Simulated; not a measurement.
# One crystal, many levels of theory: SnSe2/SnSe2 (1T multilayer), part 2 of 2

Wanted: a ladder of band gaps for SnSe2/SnSe2 (1T multilayer), from density functionals to G0W0.

Density functionals, hybrids and G0W0, plane waves, PAW. Known limits of the many-body steps: finite bands, screening cutoff and k mesh; no spin-orbit coupling in G0W0; screening cutoff under 40 eV in some runs.

So far. Step 4 (HSE06 on the 6×6×1 mesh): Over mesh and listed points the gap is 1.290 eV, from k = (0.150, 0.000, 0.000) to k = (0.500, 0.000, 0.000). The least direct gap found is 1.590 eV, at k = (0.500, 0.000, 0.000). On the 6×6×1 mesh alone the same run gives 1.293 eV, so that mesh misses an edge of HSE06: 1.293 − 1.290 = +0.003 eV. HSE06 against PBE: 1.290 − 0.664 = +0.626 eV, with the same mesh, files and cutoff, and both edges at the same k points.

In doubt: masses and optical values from hybrid runs of this build are listed as unsure, which bears on the screening that GW takes from such a start.

## 6. G0W0@HSE06, 6×6×1 mesh, 327 empty bands, screening to 42 eV, PAW set soft_1 files

This step: G0W0 on HSE06, plane waves, PAW; PAW set soft_1.

Contents of input.yaml:

```yaml
crystal:
  lattice:
    - [3.8393244952, 0.0, 0.0]
    - [-1.9196622476, 3.3249525462, 0.0]
    - [0.0, 0.0, 41.5]
  atoms:
    - { symbol: Sn, position: [0.0, 0.0, 0.4280748414] }
    - { symbol: Se, position: [0.3333333333, 0.6666666667, 0.4664791567] }
    - { symbol: Se, position: [0.6666666667, 0.3333333333, 0.3896829254] }
    - { symbol: Sn, position: [0.0, 0.0, 0.5719251586] }
    - { symbol: Se, position: [0.3333333333, 0.6666666667, 0.6103170746] }
    - { symbol: Se, position: [0.6666666667, 0.3333333333, 0.5335208433] }
  periodic: [true, true, false]
kpoints:
  mp_grid: { grid: [6, 6, 1] }
hamiltonian:
  xc: hse06
  pseudopotentials: { kind: paw, paw: { folder: soft_1 } }
scf:
  occupations: { method: fixed }
gw:
  n_empty_bands: 327
  ecut_chi: 42
  qp_bands: [v2, c2]
  qp_kpoints: band_edges
  screening: { model: contour_deformation }
```

Run with:

```sh
$ dft run input.yaml --threads 3 --pin off --max-ram 92160MiB --backend cuda --events-out ev --progress --plain --runs-dir out --devices 1 --max-vram 13GiB
```

Numbers of over 12 decimals in the logs are rounded to 6 here.

The program printed:

```text
GPUs: using 1 of 1 available (devices: 1).
[...]
GPU FFT provider: cuFFT
GPU libraries: cuBLAS 13.8.2, cuFFT 12.4.0, cuSOLVER 12.3.4
Crystal: 6 atoms, lattice volume = 529.771 Å³
Basis set: ecut = 420 eV, 10339 PW (Γ)
Bands: 56, of which v1, the nominal top of the filled ones, is band 46 counted from 1 (45 counted from 0)
Symmetry: 12 space group operations
[...]
k-points: 7 of 36
[...]
1    47     -3.7503   -11.3705    -2.7589   -14.8360  0.7763    -3.0318    -3.0438  root
     1    48     -3.4140   -11.6698    -2.8590   -15.2628  0.7699    -2.6656    -2.6801  root
[...]
6    45     -7.0714   -17.0827     1.9648   -15.2841  0.7529    -6.9058    -6.9051  root
     6    46     -7.0714   -17.0827     1.9648   -15.2841  0.7529    -6.9058    -6.9051  root
     6    47     -4.4573   -10.5079    -2.6365   -13.7781  0.7795    -3.8160    -3.8236  root
     6    48     -3.6192   -11.1592    -2.9394   -14.8047  0.7629    -2.8974    -2.9132  root
[key lines of the parts left out:]
Free energy (F): -33941.105770 eV
Fermi energy:    -6.477675 eV
```

Elapsed: 90 s, on 1 × NVIDIA H100 80GB HBM3 (shared by 6 runs) with 3 threads of AMD EPYC 7R13 (Zen 3), shared host; peak memory 2.6 GiB.

This step gave:

```
bands summed                                    : 373
plane waves in the screening matrix             : 307
G0W0 gap over the corrected points              : 1.691 eV
k of the valence top                            : 0, 0.1667, 0
k of the conduction bottom                      : 0, -0.5, 0
starting gap on the mesh                        : 1.293 eV
Z at the valence top                            : 0.7628
Z at the conduction bottom                      : 0.7852
least direct G0W0 gap over the corrected points : 2.014 eV
```

Over 6 of 7 irreducible mesh points the G0W0 gap is 1.691 eV, from k = (0.000, 0.167, 0.000) to k = (0.000, -0.500, 0.000). The HSE06 gap of this run on the mesh is 1.293 eV. The two states that bound the G0W0 gap lie that far apart at the start, so the correction of the gap is 1.691 − 1.293 = +0.398 eV. G0W0@HSE06 against G0W0@PBE with 750 bands: 1.691 − 1.318 = +0.373 eV. The runs also differ in empty bands (704 and 327) and screening cutoff (eV) (70.0 and 42), so how much of this comes from the start alone is not known.

## 7. All levels together

Each gap is the least one over the points named; times are wall times on shared hosts, not benchmarks. A G0W0 time includes the run's own self-consistent start. Runs with listed points see these and the mesh alone, so an edge that moves elsewhere is missed. Rows marked * are further runs, not shown as steps, whose inputs differ from the G0W0 step on the same start in the columns given; solver thresholds can differ too. Symmetry makes (0.500, 0.000, 0.000) and (0.000, -0.500, 0.000) one point.

| level | mesh | files, cutoff | bands summed, screening | points | gap (eV) | valence top | conduction bottom | least direct gap (eV) | time |
| --- | --- | --- | --- | --- | --- | --- | --- | --- | --- |
| PBE | 6×6×1 | soft_1 PAW, 420 eV | - | mesh and path | 0.664 | (0.150, 0.000, 0.000) | (0.500, 0.000, 0.000) | 0.935 | 12 s |
| PBE+SOC | 6×6×1 | soft_1 PAW, 420 eV | - | mesh and listed points | 0.647 | (0.150, 0.000, 0.000) | (0.500, 0.000, 0.000) | 0.942 | 10 s |
| HSE06 | 6×6×1 | soft_1 PAW, 420 eV | - | mesh and listed points | 1.290 | (0.150, 0.000, 0.000) | (0.500, 0.000, 0.000) | 1.590 | 47 s |
| G0W0@PBE* | 6×6×1 | soft_1 PAW, 420 eV | 327, 38 eV | all 7 irreducible mesh points | 1.292 | (0.000, 0.167, 0.000) | (0.000, -0.500, 0.000) | 1.602 | 25 s |
| G0W0@PBE | 6×6×1 | soft_1 PAW, 420 eV | 750, 70 eV | all 7 irreducible mesh points | 1.318 | (0.000, 0.167, 0.000) | (0.000, -0.500, 0.000) | 1.609 | 59 s |
| G0W0@HSE06 | 6×6×1 | soft_1 PAW, 420 eV | 373, 42 eV | 6 of 7 irreducible mesh points | 1.691 | (0.000, 0.167, 0.000) | (0.000, -0.500, 0.000) | 2.014 | 90 s |

## 8. Outcome

- PBE, over mesh and path: 0.664 eV
- PBE+SOC, over mesh and listed points: 0.647 eV
- HSE06, over mesh and listed points: 1.290 eV
- G0W0@PBE (750 bands, 6×6×1), over all 7 irreducible mesh points: 1.318 eV
- G0W0@HSE06, over 6 of 7 irreducible mesh points: 1.691 eV
- known limits: finite bands, screening cutoff and k mesh; no spin-orbit coupling in G0W0; screening cutoff under 40 eV in some runs

The rows run from 0.647 eV (PBE+SOC) to 1.691 eV (G0W0@HSE06). They differ in bands and screening cutoff of G0W0 and the points over which the gap was sought as well as in level, so only pairs that share these are like for like. PBE+SOC against PBE: 0.647 − 0.664 = −0.017 eV, with the same mesh, set of files (read in its fully relativistic form for the spin-orbit run) and cutoff, and both edges at the same k points. The spin-orbit run sees mesh and listed points alone, so its gap is an upper bound: the coupling can move an edge off these points, and the change over the zone, its sign included where it is small, is not known. HSE06 against PBE: 1.290 − 0.664 = +0.626 eV, with the same mesh, files and cutoff, and both edges at the same k points. G0W0@PBE (750 bands, 6×6×1) moves the gap of its own start on the mesh by 1.318 − 0.667 = +0.651 eV, between the same two levels. Over mesh and path, PBE puts the valence top at k = (0.150, 0.000, 0.000), where no G0W0 correction was computed. The G0W0 gap over the whole zone is therefore not known from this run; at its settings it can only be equal to or under the 1.318 eV found, and no correction is carried over from another point. For the start itself the gap is 0.664 eV over mesh and path and 0.667 eV on the mesh of the G0W0 run. G0W0@HSE06 moves the gap of its own start on the mesh by 1.691 − 1.293 = +0.398 eV, between the same two levels. Over mesh and listed points, HSE06 puts the valence top at k = (0.150, 0.000, 0.000), where no G0W0 correction was computed. The G0W0 gap over the whole zone is therefore not known from this run; at its settings it can only be equal to or under the 1.691 eV found, and no correction is carried over from another point. For the start itself the gap is 1.290 eV over mesh and listed points and 1.293 eV on the mesh of the G0W0 run. What spin-orbit coupling does to the G0W0 levels was not computed, so no sum with the G0W0 gap is formed. For G0W0@PBE: from 327 bands and 38 eV to 750 bands and 70 eV the gap moves by 1.318 − 1.292 = +0.026 eV; bands and screening cutoff rise together, so their parts are not told apart. Two runs can't test a law of convergence, so the limit is not known. The other G0W0 rows are shown at one basis each (373 bands), so their distance from the limit is not known here. The G0W0 runs are scalar-relativistic. No pair of G0W0 runs that differ in the mesh alone is shown (6×6×1 is a supercell whose nearest images lie 23 Å apart), so the error from the mesh is not known here. G0W0 is shown with one set of atomic data (soft_1 PAW), so the error from the files is not known here. A screening cutoff under 40 eV is crude: G0W0@PBE with 327 bands at 38 eV.

[Paths, hosts, dates, memory and timing lines, banners, echoed tables and standing remarks are left out of the program output.]

[Logs are printed without paths, hosts, clocks, repeated set-up lines and the standing remarks that a program may print on its own settings, such as how far it seeks lower states.]

[Runs of the session that timed out or met a known fault of the program may be left out.]

[Cells called generated may have been cut or substituted from an entry of the Crystallography Open Database or the Materials Project.]

[Hosts, paths, dates, database ids (printed as entryN), source tags and the programs' standing remarks are cut or masked in the printed files.]
